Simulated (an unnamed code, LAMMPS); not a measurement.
# How settings change the result for liquid mixture of pyridine and H2O at 300 K (123 atoms), part 3 of 3

One fixed geometry of liquid mixture of pyridine and H2O at 300 K (123 atoms) is solved on a ladder of settings. A setting counts as converged where the r.m.s. difference of forces stays under 1 % of the r.m.s. force.

unnamed code; Kohn-Sham DFT, PBE+D3(BJ), PAW (set soft_2), plane waves.

The cell: 15 C, 3 N, 75 H and 30 O. The network of contacts between molecules at the start is that of the classical potential that made the cell. The density was typed from a rule of thumb and may lie off the real one at this temperature. Only the Γ point is sampled, in a cell whose shortest periodic width is 11 Å.

So far. Step 6 (Cutoff 200 eV): Forces differ from the reference by 526 meV/Å r.m.s., 77 % of their size, far over a tolerance of 1 %; the energy by +1931 meV/atom, the pressure by -1.3 GPa and the gap by +0.081 eV. The setting is coarser than the default on purpose. Step 7 (Functional r2SCAN+D3(BJ) (500 eV)): Forces differ from the reference by 239 meV/Å r.m.s., 35 % of their size; the pressure by -1.8 GPa and the gap by +0.44 eV.

## (9) What the reference run shows (continued)

Valence density in the ab plane at fractional z = 0.239, with atoms of C and N and H and O within 0.2 Å of it. It is the smooth field of the valence electrons, not physical close to the nuclei.

Values in e/Å³, 13 rows by 16 columns, each cell a mean:
```
0.0 0.2 0.2 0.0 0.1 0.4 0.4 0.1 0.0 0.0 0.0 0.1 0.2 0.1 0.0 0.0
0.3 3.3 2.9 0.5 0.1 0.1 0.0 0.0 0.0 0.0 0.0 0.0 0.0 0.0 0.0 0.0
0.3 2.3 2.1 0.5 0.1 0.0 0.0 0.0 0.0 0.1 0.1 0.0 0.0 0.0 0.1 0.1
0.1 0.1 0.1 0.0 0.0 0.0 0.0 0.0 0.1 0.6 0.7 0.1 0.0 0.1 0.5 0.5
0.1 0.0 0.0 0.0 0.3 0.3 0.0 0.0 0.0 0.2 0.2 0.0 0.0 0.2 0.7 0.4
0.0 0.0 0.0 0.1 1.1 1.3 0.2 0.0 0.0 0.0 0.1 0.0 0.0 0.1 0.3 0.2
0.1 0.0 0.0 0.2 1.3 1.4 0.3 0.0 0.0 0.1 0.2 0.2 0.1 0.6 2.2 0.9
0.1 0.0 0.0 0.1 0.4 0.4 0.1 0.0 0.0 0.1 0.2 0.2 0.1 1.0 4.8 1.9
0.1 0.0 0.1 0.4 0.7 0.2 0.0 0.0 0.0 0.1 0.1 0.0 0.0 0.1 0.4 0.3
0.5 0.2 0.2 1.7 2.8 0.5 0.0 0.0 0.0 0.0 0.0 0.0 0.0 0.0 0.0 0.3
1.3 0.5 0.2 0.6 0.9 0.3 0.1 0.0 0.0 0.0 0.0 0.0 0.0 0.1 0.1 0.7
0.2 0.1 0.0 0.0 0.3 1.7 1.2 0.2 0.0 0.0 0.0 0.1 0.3 0.7 0.4 0.1
0.0 0.0 0.0 0.0 0.3 3.7 3.9 0.4 0.0 0.0 0.0 0.1 0.3 0.3 0.1 0.0
```
Columns run along a (10.9 Å), rows up along b (10.9 Å). Atoms in or near the plane, at fractional coordinates: C at (0.31, 0.51), N at (0.26, 0.25), H at (0.31, 0.60), H at (0.87, 0.11), O at (0.11, 0.85), O at (0.91, 0.43), H at (0.62, 0.72), O at (0.37, 0.04), H at (0.32, 0.12).

Mean intrinsic-atomic-orbital charges: C -0.12, H +0.34, N -0.27, O -0.77 e. The largest share in the top eV of filled states is O p (80 % of the projected weight), and in the lowest eV of empty states C p (71 % of the projected weight).

## (10) Distances and neighbours

Bonds and neighbours are counted at the geometry of the runs.

Density 0.994 g/cm³, 10.56 Å³ an atom.

g(r), total and by pair (bins of 0.2 Å):

```
r (Å)  total   H-H   H-O   H-C   H-N   O-O   O-C
 0.90   2.15  0.00  7.25  0.00  0.00  0.00  0.00
 1.10   2.83  0.00  6.55  5.91  0.00  0.00  0.00
 1.30   0.52  0.00  0.00  0.00  0.00  0.00  0.00
 1.50   0.16  0.00  0.09  0.00  0.00  0.00  0.00
 1.70   1.23  2.09  1.24  0.00  3.01  0.00  0.00
 1.90   0.43  0.14  1.09  0.00  1.87  0.00  0.00
 2.10   0.91  0.79  0.69  2.33  2.04  0.00  0.00
 2.30   0.62  1.06  0.17  0.19  0.00  0.00  0.00
 2.50   0.80  1.64  0.11  0.43  0.00  0.35  0.00
 2.70   0.78  0.98  0.37  0.13  0.00  3.11  0.00
 2.90   0.67  0.57  0.73  0.33  0.28  2.62  0.00
 3.10   0.92  0.84  1.48  0.52  0.48  1.21  0.13
 3.30   1.00  0.74  1.41  1.12  2.06  0.63  0.62
 3.50   1.09  1.05  1.56  0.87  0.75  0.47  1.01
 3.70   1.25  1.34  1.29  1.17  1.50  1.10  1.17
 3.90   1.22  1.14  1.27  1.48  0.61  1.44  1.22
 4.10   0.97  1.06  0.94  1.15  0.54  0.68  0.89
 4.30   1.04  1.14  0.91  0.85  0.61  0.87  1.56
 4.50   1.06  0.98  1.14  1.05  0.79  1.53  1.02
 4.70   1.14  1.22  0.87  1.06  1.36  1.46  1.41
 4.90   0.92  0.87  0.88  1.01  1.44  1.28  0.71
 5.10   0.98  1.04  0.84  1.08  0.97  0.93  1.06
 5.30   1.00  0.99  0.96  1.11  1.31  0.94  0.98
```

Bonds by pair of elements; cutoffs follow the first minimum of g(r), held within bounds set by covalent radii, and pairs that aren't listed don't count as bonded:

| pair A-B | cutoff (Å) | bonds | mean length (Å) | spread (Å) | shortest (Å) | B about A | A about B |
| --- | --- | --- | --- | --- | --- | --- | --- |
| H-O | 1.21 | 60 | 1 | 0 | 1 | 0.8 | 2 |
| H-C | 1.34 | 15 | 1.08 | 0.032 | 1.01 | 0.2 | 1 |
| C-C | 1.82 | 12 | 1.38 | 0.022 | 1.34 | 1.6 | 1.6 |
| C-N | 1.79 | 6 | 1.36 | 0.044 | 1.30 | 0.4 | 2 |

How many atoms have how many bonded neighbours:

```
element  mean   1   2   3
      C     3   0   0  15
      H     1  75   0   0
      N     2   0   3   0
      O     2   0  30   0
```

Hydrogen bonds between water molecules (O–O under 3.5 Å, H–O···O angle under 30°):

| hydrogen bonds to other water | molecules |
| --- | --- |
| 0 | 0 |
| 1 | 1 |
| 2 | 5 |
| 3 | 9 |
| 4 | 15 |

Rings of the network by King's shortest-path rule, up to 12 atoms, one path for each pair of neighbours; H, halogens, alkali and alkaline-earth atoms are left out, and the last column divides by all other atoms, bonded or not:

```
ring size (atoms)  rings  per network atom
                6      3             0.062
```

Counting bonds as in the table, all C atoms have 3, all H atoms have 1, all N atoms have 2 and all O atoms have 2 bonded neighbours. The 30 water molecules hold 3.27 hydrogen bonds each to other water on average, with a mean O–O distance of 2.87 Å. All rings counted have 6 atoms.

The surroundings of H29, which bears the longest force, nearest first, numbered as they follow in the input and with coordinates relative to it.

```csv
atom,x,y,z,distance (Å),bonds,intrinsic-atomic-orbital charge (e),Fx,Fy,Fz (eV/Å)
H29,0.00,0.00,0.00,0.00,1,0.22,2.13,-2.71,0.69
C23,-0.47,0.88,-0.17,1.01,3,-0.16,-2.48,1.35,-0.71
C24,-1.77,0.73,-0.67,2.03,3,-0.19,0.87,1.11,-0.38
C28,0.11,2.12,0.06,2.12,3,-0.19,-0.46,-0.75,0.13
H30,-2.17,-0.24,-0.97,2.39,1,0.21,-0.11,-0.03,0.29
H33,1.10,2.13,0.43,2.44,1,0.22,1.16,0.33,0.48
H11,0.01,-2.48,0.87,2.63,1,0.20,0.09,0.16,0.16
H50,2.97,-0.81,0.15,3.08,1,0.40,-0.10,-0.97,-0.08
O49,2.63,-1.65,-0.26,3.12,2,-0.76,0.34,0.03,0.70
H7,0.30,-1.06,2.93,3.13,1,0.20,0.61,0.60,-0.02
C25,-2.40,1.92,-1.02,3.24,3,-0.04,0.20,0.78,0.15
C27,-0.61,3.26,-0.16,3.32,3,-0.04,-2.68,-0.70,-1.47
H59,-1.86,1.85,2.08,3.35,1,0.40,0.49,-0.26,1.34
C6,0.05,-2.91,1.88,3.46,3,-0.18,0.12,1.16,-0.70
```

The column of bonds counts only the pairs H-O within 1.21 Å, H-C within 1.34 Å, C-C within 1.82 Å, C-N within 1.79 Å; other neighbours, such as metal atoms beside each other in a compound, aren't counted, and periodic images can show an atom twice.

## (11) Outcome

```yaml
free_energy_per_atom: -188.1740 eV/atom
pressure: -1.36 GPa
r_m_s_force_component: 0.6873 eV/Å
spacing_of_highest_filled_and_lowest_empty_level: 3.54 eV
wall_time_of_the_5_dft_runs: 80 s
```

**Reading.** Tightening the reference moves its forces by 0.78 % with a cutoff of 500 eV, within the tolerance. No finished run tests a denser k-mesh on its own, so convergence there is open. Of the other numerical variants, cutoff 200 eV (77 %) lies over 1 %. The change to functional r2SCAN+D3(BJ) (500 eV) moves the forces by 239 meV/Å r.m.s. (35 %). Left aside here: spin polarised (0.023 meV/Å).

Filled and empty levels are parted by 3.54 eV (at Γ alone); a semilocal functional tends to put such gaps too low. In a disordered cell it changes from sample to sample and from frame to frame. Counting bonds as in the table, all C atoms have 3, all H atoms have 1, all N atoms have 2 and all O atoms have 2 bonded neighbours. The 30 water molecules hold 3.27 hydrogen bonds each to other water on average, with a mean O–O distance of 2.87 Å.

What to keep in mind: In the spin-polarised runs the search for a state of lower energy was switched off. The force components of 0.69 eV/Å r.m.s. reflect the temperature of the frame as well as the gap between the generating potential and DFT, above all in bond lengths inside molecules. The pressure of a single frame lacks the kinetic term.

Measured cost of this study's runs, whether or not they are used above (H25C5NO10, 123 atoms), on shared hosts:

| program | run | level | k-mesh | cutoff | hardware | wall time |
| --- | --- | --- | --- | --- | --- | --- |
| unnamed code | SCF and DOS | PBE+D3(BJ) | 1×1×1 | 420 eV | 4 threads of Arm Neoverse V2 | 14 s |
| unnamed code | SCF and DOS | PBE+D3(BJ), spin-polarised | 1×1×1 | 420 eV | 4 threads of Arm Neoverse V2 | 15 s |
| unnamed code | SCF and DOS | PBE+D3(BJ) | 1×1×1 | 500 eV | 4 threads of Arm Neoverse V2 | 14 s |
| unnamed code | SCF and DOS (altered settings) | PBE+D3(BJ) | 1×1×1 | 200 eV | 4 threads of Arm Neoverse V2 | 5.7 s |
| unnamed code | SCF and DOS | r2SCAN+D3(BJ) | 1×1×1 | 500 eV | 4 threads of Arm Neoverse V2 | 32 s |

[Logs are printed without paths, hosts, clocks, repeated set-up lines and the standing remarks that a program may print on its own settings, such as how far it seeks lower states.]

[Hosts, paths, dates, database ids (printed as entryN), source tags and the programs' standing remarks are cut or masked in the printed files.]
